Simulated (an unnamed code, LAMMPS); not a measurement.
# Site preference of N in place of O in glassy 63SiO2-22Al2O3-15ZnO (mol %) (89 atoms), part 2 of 3

At which site of glassy 63SiO2-22Al2O3-15ZnO (mol %) (89 atoms) does N in place of O cost least, and what about the site decides it?

unnamed code; Kohn-Sham DFT, revPBE, PAW (set soft_2), plane waves.

The cell: 17 Si, 12 Al, 4 Zn and 56 O. The quench rate of 20 K/ps far exceeds what a furnace or splat quench reaches. The network of bonds at the start is that of the classical potential that made the cell. Sampling is at Γ alone, for a cell whose shortest periodic width is 10 Å.

So far. Step 2 (Single point at the start): The r.m.s. force at the start is 0.80 eV/Å. Step 3 (Relaxation): The relaxation converged after 12 steps, 3.90 eV below its start, with a largest force component of 0.046 eV/Å.

### Step 4. Single point at the relaxed geometry

One more single point at the end of the walk gives the fuller output and checks the residual forces.

Contents of input.yaml:

```yaml
crystal:
  lattice:
    - [10.35762, 0.0, 0.0]
    - [0.0, 10.35762, 0.0]
    - [0.0, 0.0, 10.35762]
  atoms:
    - { symbol: Si, position: [0.10325, 0.79298, 0.88473] }
    - { symbol: Si, position: [0.92726, 0.42341, 0.8769] }
    - { symbol: Si, position: [0.38543, 0.87455, 0.40857] }
    - { symbol: Si, position: [0.87666, 0.63086, 0.38361] }
    - { symbol: Si, position: [0.84012, 0.76724, 0.96637] }
    - { symbol: Si, position: [0.37992, 0.1718, 0.31278] }
    [... 77 atom lines left out ...]
    - { symbol: O, position: [0.6076, 0.11129, 0.49276] }
    - { symbol: O, position: [0.78409, 0.92461, 0.56165] }
    - { symbol: O, position: [0.95128, 0.52544, 0.29389] }
    - { symbol: O, position: [0.82356, 0.20214, 0.6213] }
    - { symbol: O, position: [0.76928, 0.45112, 0.8965] }
    - { symbol: O, position: [0.16855, 0.87339, 0.76374] }
kpoints:
  mp_grid: { grid: [1, 1, 1] }
hamiltonian:
  xc: revpbe
scf:
  occupations: { method: fixed }
output:
  forces: true
  stress: true
  populations: true
  dos:
    method: { smearing: { sigma: 0.08 } }
    de: 0.1
    projected: { site_lists: { Al: [Al], O: [O], Si: [Si], Zn: [Zn] } }
  eigenvalues: true
  write_density: true
  write_potential: true
  volumetric_format: npy
  elf: true
```

Run with:

```console
$ dft run input.yaml --threads 4 --pin off --max-ram 8192MiB --backend cpu --events-out ev --progress --plain --runs-dir out
```

Numbers of over 12 decimals in the logs are rounded to 6 here.

What it wrote:

```text
[...]
Crystal: 89 atoms, lattice volume = 1111.168 Å³
Basis set: ecut = 420 eV, 21823 PW (Γ), exchange–correlation on 144×144×144 points (8 copies of the dense FFT grid, shifted against one another)
Bands: 333, of which v1, the nominal top of the filled ones, is band 244 counted from 1 (243 counted from 0)
Symmetry: 1 space group operations
[...]
k-points: 1
[...]
SCF iter   1: F=—  HF=-62551.244500 eV  |F-HF|=—  |Δ(HF+E_count)|=         —  Δρ=3.72e-3  dr2=1.59e-1  ethr=1.77e-3  ⟨swp⟩=4.0  Hψ=1289  notcnv=0  defer=87
[...]
SCF iter  10: F=-62551.241870 eV  HF=-62551.241870 eV  |F-HF|=1.05e-8  |Δ(HF+E_count)|=   2.09e-8  Δρ=1.17e-6  dr2=1.66e-8  ethr=2.05e-11  ⟨swp⟩=19.0  Hψ=3186  notcnv=0
SCF 1 converged in 10 iterations: F = -62551.241870 eV  dr2 = 1.66e-8
[...]
WARN: The input density's exchange-correlation potential varies sharply where the density is thin. Do not read a vacuum level from v_tot or v_xc, or from such a field of the output density. On a cell that repeats whose density bears no net charge and no dipole along the vacuum's axis use v_es (v_loc + v_h of the components); [...]
SCF converged after 10 iterations
Free energy (F): -62551.241870 eV
[...]
Internal energy: -62551.241870 eV  (E = F + TS)
E sigma→0 (E₀):  -62551.241870 eV
Fermi energy:    4.311740 eV
[...]
--- Forces (eV/Å), atoms counted from 1 ---
  atom   1  Si    -0.01768687     0.00311472    -0.02198600
  atom   2  Si    -0.00073212    -0.00113720     0.00081354
  atom   3  Si    -0.00248034    -0.00214818     0.00086750
  atom   4  Si     0.01310362     0.00226370    -0.01031825
  atom   5  Si     0.00518640    -0.02228988    -0.00656050
  atom   6  Si    -0.00214331     0.00461964    -0.00953835
  atom   7  Si     0.01079774    -0.00497953    -0.01063378
  atom   8  Si    -0.01469988     0.00736615     0.01784804
  atom   9  Si    -0.01495868    -0.00301015     0.00444347
  atom  10  Si     0.00114165    -0.02242171     0.00623228
  atom  11  Si     0.01121874    -0.04732124     0.00855525
  atom  12  Si    -0.00186433     0.01765735     0.00295834
  atom  13  Si    -0.00579437     0.00206832    -0.02322388
  atom  14  Si    -0.00288441     0.00425137     0.01988254
[...]
atom  88  O      0.00203584     0.00187204     0.00906306
  atom  89  O     -0.00357372     0.00138367     0.01068749
  max |Σ_I F_I| component: 5.87e-5 eV/Å
--- Stress (GPa, compression-positive) ---
        6.792912      -0.744803       0.546089
       -0.744801       4.962224      -0.809348
        0.546083      -0.809348       3.827135
  P = ⅓ Tr σ = 5.1941 GPa (51.941 kbar)
--- Band table (eV) ---
[...]
--- Löwdin populations: 89 sites ---
  site symbol       q [e]
     0     Si      2.2379
     1     Si      2.2859
     2     Si      2.2844
[...]
88      O      6.7625
  spilling = 0.011166 (of n_electrons = 488.000000)
```

Run time: 18 s. Hardware: 4 threads of Arm Neoverse V2, shared host; peak memory 1.4 GiB.

The program notes that the exchange-correlation potential is rough where the density is thin.

Numbers from this run:

```
free energy                                      : -62551.2419 eV
free energy per atom                             : -702.8229 eV/atom
SCF cycles                                       : 10
pressure                                         : 5.194 GPa
r.m.s. force component                           : 0.00938 eV/Å
longest force                                    : 0.04938 eV/Å
Fermi energy                                     : 4.312 eV
gap (highest filled to lowest empty level) : 3.24 eV
spilling of the projection                       : 0.01117
```

### Step 5. N on a site of O, site O79

The site has 2 bonded neighbours (AlSi) at 1.74 Å on average, by cutoffs that count no bonds between two metal atoms or like ions. The change is made in the relaxed cell and the atoms are relaxed again, with spin allowed.

Contents of input.yaml:

```yaml
crystal:
  lattice:
    - [10.35762, 0.0, 0.0]
    - [0.0, 10.35762, 0.0]
    - [0.0, 0.0, 10.35762]
  atoms:
    [... atom lines 1 to 75 left out ...]
    - { symbol: O, position: [0.39478, 0.1952, 0.15732] }
    - { symbol: O, position: [0.13965, 0.60834, 0.51424] }
    - { symbol: O, position: [0.13863, 0.66356, 0.19567] }
    - { symbol: "N", position: [0.3068, 0.76078, 0.33577], spin: 0.6 }
    - { symbol: O, position: [0.52505, 0.83783, 0.46594] }
    - { symbol: O, position: [0.4013, 0.49565, 0.5328] }
    - { symbol: O, position: [0.9841, 0.48138, 0.74481] }
    [... atom lines 83 to 89 left out ...]
magnetization:
  spin_polarized: true
kpoints:
  mp_grid: { grid: [1, 1, 1] }
hamiltonian:
  xc: revpbe
scf:
  occupations: { method: fermi_dirac, width: 0.025 }
  lower_state_search: "off"
output:
  forces: true
  eigenvalues: true
relax:
  f_tol: 0.05
  max_steps: 90
```

What it wrote:

```text
[...]
Crystal: 89 atoms, lattice volume = 1111.168 Å³
Basis set: ecut = 420 eV, 21823 PW (Γ), exchange–correlation on 144×144×144 points (8 copies of the dense FFT grid, shifted against one another)
Bands: 334, of which v1, the nominal top of the filled ones, is band 244 counted from 1 (243 counted from 0)
Symmetry: 1 space group operations
[...]
k-points: 1
[...]
Starting moments: Σ|m| = 1.8 μB on 3 of 89 sites
[...]
SCF iter   1: F=—  HF=-62418.362346 eV  |F-HF|=—  |Δ(HF+E_count)|=         —  Δρ=6.50e-2 (↑6.25e-2 ↓6.50e-2)  dr2=1.88e2  dr2_m=2.76e-1  M=0.006 μB ∫|m|=0.258 μB  β_m=0.30  ethr=3.10e-3  ⟨swp⟩=6.0  Hψ=2974  notcnv=0  defer=53
[...]
spin=Collinear: Kerker preconditioning applied to the charge; magnetization (m = ρ↑ − ρ↓) channel mixes plain (no charge-response kernel on spin).
SCF iter   2: F=—  HF=-62383.358970 eV  |F-HF|=—  |Δ(HF+E_count)|=    3.50e1  Δρ=3.66e-2 (↑3.49e-2 ↓3.66e-2)  dr2=7.47e1  dr2_m=1.31e-1  M=0.006 μB ∫|m|=0.216 μB  β_m=0.30  ethr=3.10e-3  ⟨swp⟩=2.0  Hψ=1256  notcnv=0  defer=172
[...]
spin=Collinear: Resta preconditioning applied to the charge; magnetization (m = ρ↑ − ρ↓) channel mixes plain (no charge-response kernel on spin).
SCF iter   3: F=—  HF=-62367.133409 eV  |F-HF|=—  |Δ(HF+E_count)|=    1.62e1  Δρ=2.05e-2 (↑1.71e-2 ↓2.05e-2)  dr2=1.38e1  dr2_m=2.60e-1  M=0.994 μB ∫|m|=1.068 μB  β_m=0.30  ethr=3.10e-3  ⟨swp⟩=3.0  Hψ=1000  notcnv=0  defer=172
SCF iter   4: F=—  HF=-62365.233436 eV  |F-HF|=—  |Δ(HF+E_count)|=    1.90e0  Δρ=1.37e-2 (↑1.15e-2 ↓1.37e-2)  dr2=5.89e0  dr2_m=1.48e-1  M=1.000 μB ∫|m|=1.095 μB  β_m=0.30  ethr=2.82e-3  ⟨swp⟩=3.0  Hψ=971  notcnv=0  defer=170
[...]
SCF iter   9: F=—  HF=-62364.943875 eV  |F-HF|=—  |Δ(HF+E_count)|=   2.40e-2  Δρ=2.29e-3 (↑1.18e-3 ↓2.29e-3)  dr2=6.78e-2  dr2_m=2.47e-2  M=1.000 μB ∫|m|=1.066 μB  β_m=0.30  ethr=1.89e-5  ⟨swp⟩=2.0  Hψ=890  notcnv=0  defer=172
[...]
spin-set hold released at iteration 9 (site moments contracting): the magnetisation degrees of freedom join the quasi-Newton model from the next iteration; the mixer history was flushed
SCF iter  10: F=—  HF=-62364.949593 eV  |F-HF|=—  |Δ(HF+E_count)|=   5.72e-3  Δρ=1.51e-3 (↑1.02e-3 ↓1.51e-3)  dr2=2.49e-2  dr2_m=1.35e-2  M=1.000 μB ∫|m|=1.070 μB  β_m=0.55  ethr=1.39e-5  ⟨swp⟩=2.0  Hψ=1010  notcnv=0  defer=172
[...]
SCF iter  15: F=-62364.969692 eV  HF=-62364.969698 eV  |F-HF|=5.95e-6  |Δ(HF+E_count)|=   1.36e-5  Δρ=1.69e-5 (↑9.18e-6 ↓1.69e-5)  dr2=7.50e-6  dr2_m=6.77e-7  M=1.000 μB ∫|m|=1.097 μB  ethr=1.28e-8  ⟨swp⟩=16.5  Hψ=4018  notcnv=0
SCF 1 converged in 15 iterations: F = -62364.969692 eV  dr2 = 7.50e-6
[...]
relax step   1: F+E_penalty+E_count = -62364.96969221 eV  Δ(F+E_penalty+E_count) = +0.000e0 eV  max|allowed force component| = 1.651e0 eV/Å  Δτ_max = 0.0000 Å  (15 SCF iters, dr2 threshold 6.25e-5 eV, accepted)
[... from here on, the SCF cycles and remarks between the steps are left out ...]
relax step   2: F+E_penalty+E_count = -62365.10926445 eV  Δ(F+E_penalty+E_count) = -1.396e-1 eV  max|allowed force component| = 9.626e-1 eV/Å  Δτ_max = 0.0384 Å  (7 SCF iters, dr2 threshold 1.00e-4 eV, accepted)
relax step   3: F+E_penalty+E_count = -62365.22264945 eV  Δ(F+E_penalty+E_count) = -1.134e-1 eV  max|allowed force component| = 2.870e-1 eV/Å  Δτ_max = 0.0764 Å  (8 SCF iters, dr2 threshold 5.79e-5 eV, accepted)
relax step   4: F+E_penalty+E_count = -62365.10609518 eV  Δ(F+E_penalty+E_count) = +1.166e-1 eV  max|allowed force component| = 7.569e-1 eV/Å  Δτ_max = 0.2000 Å  (9 SCF iters, dr2 threshold 7.32e-6 eV, rejected (line search))
relax step   5: F+E_penalty+E_count = -62365.25791250 eV  Δ(F+E_penalty+E_count) = -3.526e-2 eV  max|allowed force component| = 1.481e-1 eV/Å  Δτ_max = 0.0832 Å  (11 SCF iters, accepted)
relax step   6: F+E_penalty+E_count = -62365.26226324 eV  Δ(F+E_penalty+E_count) = -4.351e-3 eV  max|allowed force component| = 8.510e-2 eV/Å  Δτ_max = 0.0149 Å  (8 SCF iters, accepted)
relax step   7: F+E_penalty+E_count = -62365.23406655 eV  Δ(F+E_penalty+E_count) = +2.820e-2 eV  max|allowed force component| = 4.950e-1 eV/Å  Δτ_max = 0.0872 Å  (11 SCF iters, rejected (line search))
relax step   8: F+E_penalty+E_count = -62365.26805519 eV  Δ(F+E_penalty+E_count) = -5.792e-3 eV  max|allowed force component| = 4.363e-2 eV/Å  Δτ_max = 0.0346 Å  (10 SCF iters, accepted)
SCF converged after 10 iterations
Magnetization: 1.0000 μB (244.0000 up, 243.0000 down)
Absolute magnetization: 1.1044 μB (∫|ρ↑−ρ↓|, with the PAW one-centre terms)
[...]
Per-site moments (μB) at R_I (Å): [(1.5521280682246923e-6, 0.667049), (1.1508475360214368e-6, 0.661937), (-0.000642684, 0.664085), (-1.827335652143684e-6, 0.663065), (1.6104940619814035e-6, 0.660114), [...]
Free energy (F): -62365.268055 eV
[...]
Internal energy: -62365.268055 eV  (E = F + TS)
E sigma→0 (E₀):  -62365.268055 eV
Fermi energy:    4.847623 eV
[...]
Σ components = -62365.268055   (vs F -62365.268055, Δ=0.00e0)
--- Forces (eV/Å), atoms counted from 1 ---
  atom   1  Si    -0.00244102    -0.01266118    -0.01078137
  atom   2  Si     0.01284413    -0.00338469    -0.00537545
  atom   3  Si     0.03439473     0.03448746     0.01499907
  atom   4  Si    -0.00181718     0.02212808    -0.00084566
[...]
atom  89  O      0.00254908     0.00661018     0.00281511
  max |Σ_I F_I| component: 9.15e-5 eV/Å
--- Band table (eV) ---
[...]
--- Relaxed structure (8 steps of the walk, 6 accepted, 0 SCFs on fresh bases) ---
  F+E_penalty+E_count = -62365.26805519 eV   max|allowed force component| = 4.363e-2 eV/Å
  atoms:
    - { symbol: Si, position: [0.105169, 0.793371, 0.886016] }
    - { symbol: Si, position: [0.926578, 0.422289, 0.875970] }
    - { symbol: Si, position: [0.390515, 0.880187, 0.406863] }
    - { symbol: Si, position: [0.875707, 0.629379, 0.384590] }
[...]
- { symbol: O, position: [0.170371, 0.873577, 0.764339] }
```

Wall time 3.7 min (4 threads); peak memory 2.3 GiB; 14 min of CPU time.

The relaxation converged after 8 steps, 0.298 eV below its start, with a largest force component of 0.044 eV/Å.

A closer look about the N atom, after relaxation: 10 atoms, nearest first, numbered in the order of the input, with positions taken from that point.

```
atom      x      y      z  distance (Å)  bonds  moment (μB)
 N79   0.00   0.00   0.00          0.00      3         0.44
 Si3   0.99   1.14   0.76          1.69      4         0.00
Al24  -0.95  -1.65   0.20          1.91      4         0.00
Al29  -1.20   0.56  -1.56          2.05      5         0.00
 O78  -1.67  -1.16  -1.46          2.50      3         0.01
 O68  -0.18   1.54   1.97          2.50      3         0.04
 O38   0.32   1.11  -2.25          2.52      2         0.16
 O80   2.43   0.73   1.36          2.88      2         0.00
 O46   1.22   2.61   0.04          2.88      2         0.00
 O43  -2.20   1.85  -0.78          2.98      3         0.00
```

The column of bonds counts only the pairs O-Si within 2.08 Å, O-Al within 2.27 Å, O-Zn within 2.48 Å, Si-N within 2.08 Å, Al-N within 2.43 Å; other neighbours, such as metal atoms beside each other in a compound, aren't counted, and periodic images can show an atom twice.

The largest move is 0.19 Å, by O43.

### Step 6. N on a site of O, site O53

The site has 3 bonded neighbours (Al3) at 1.81 Å on average. 

Input and log are left out; they have the form of those shown for this kind of step.

It took 2.1 min on 4 threads of Arm Neoverse V2, shared host; peak memory 2.2 GiB; 8.2 min of CPU time.

The relaxation converged after 5 steps, 0.165 eV below its start, with a largest force component of 0.038 eV/Å.

### Step 7. N on a site of O, site O66

The site has 2 bonded neighbours (AlSi) at 1.65 Å on average. 

Input and log are left out; they have the form of those shown for this kind of step.

Wall time 4.9 min (4 threads of Arm Neoverse V2, shared host); peak memory 2.3 GiB; 19 min of CPU time.

The relaxation converged after 10 steps, 0.300 eV below its start, with a largest force component of 0.030 eV/Å.

A closer look about the N atom, after relaxation: 10 atoms, nearest first, numbered in the order of the input, with positions taken from that point.

```
atom      x      y      z  distance (Å)  bonds  moment (μB)
 N66   0.00   0.00   0.00          0.00      2         0.49
Si15  -1.48  -0.34   0.69          1.67      4         0.00
Al28   1.63   0.05  -0.76          1.80      4         0.00
 O44  -1.36  -1.80   1.50          2.71      3         0.02
 O69  -2.68  -0.52  -0.38          2.76      2         0.01
 O84  -0.32   0.75  -2.67          2.79      2         0.08
 O57  -2.03   0.75   1.77          2.79      2         0.00
 O85   1.57  -1.17  -2.14          2.90      3         0.00
 O72   2.96  -0.06   0.41          2.99      2         0.01
 O87   1.94   1.74  -1.50          3.01      3         0.00
```

The column of bonds counts only the pairs O-Si within 2.08 Å, O-Al within 2.19 Å, O-Zn within 2.27 Å, Si-N within 2.08 Å, Al-N within 2.25 Å; other neighbours, such as metal atoms beside each other in a compound, aren't counted, and periodic images can show an atom twice.

The largest move is 0.20 Å, by O69.

### Step 8. N on a site of O, site O67

The site has 2 bonded neighbours (AlSi) at 1.64 Å on average. 

Input and log are left out; they have the form of those shown for this kind of step.

Run time: 3.9 min. Hardware: 4 threads of Arm Neoverse V2, shared host; peak memory 2.3 GiB.

The relaxation converged after 9 steps, 0.293 eV below its start, with a largest force component of 0.026 eV/Å.

Local excerpt of 11 atoms (numbers count through the whole input) about the N atom, after relaxation; x, y, z are measured from there.

```
atom      x      y      z  distance (Å)  bonds  moment (μB)
 N67   0.00   0.00   0.00          0.00      2         0.52
 Si5   1.25   0.46   1.04          1.69      4         0.00
Al26  -1.69  -0.36  -0.23          1.74      4         0.00
 O40   2.44   0.38  -0.12          2.47      2         0.02
 O44  -2.11   1.33   0.40          2.53      3         0.04
 O45   0.75   1.86   1.81          2.70      2         0.02
 O35  -1.73  -1.50  -1.61          2.80      3         0.00
 O88   0.50  -2.76   0.37          2.83      2         0.02
 O39   1.62  -0.49   2.28          2.84      2         0.01
Zn32  -0.11  -1.93  -2.55          3.20      3         0.00
 O56  -2.95  -0.93   0.96          3.23      3         0.00
```

The column of bonds counts only the pairs O-Si within 2.08 Å, O-Al within 2.19 Å, O-Zn within 2.48 Å, Si-N within 2.08 Å, Al-N within 2.25 Å; other neighbours, such as metal atoms beside each other in a compound, aren't counted, and periodic images can show an atom twice.

The largest move is 0.22 Å, by N67.

### Step 9. N on a site of O, site O78

The site has 3 bonded neighbours (Al3) at 1.80 Å on average. 

Input and log are left out; they have the form of those shown for this kind of step.

Elapsed: 4.2 min, on 4 threads of Arm Neoverse V2, shared host; peak memory 2.3 GiB; 16 min of CPU time.

The relaxation converged after 10 steps, 0.208 eV below its start, with a largest force component of 0.026 eV/Å.

(Part 2 of 3 ends here.)

[Logs are printed without paths, hosts, clocks, repeated set-up lines and the standing remarks that a program may print on its own settings, such as how far it seeks lower states.]

[Hosts, paths, dates, database ids (printed as entryN), source tags and the programs' standing remarks are cut or masked in the printed files.]
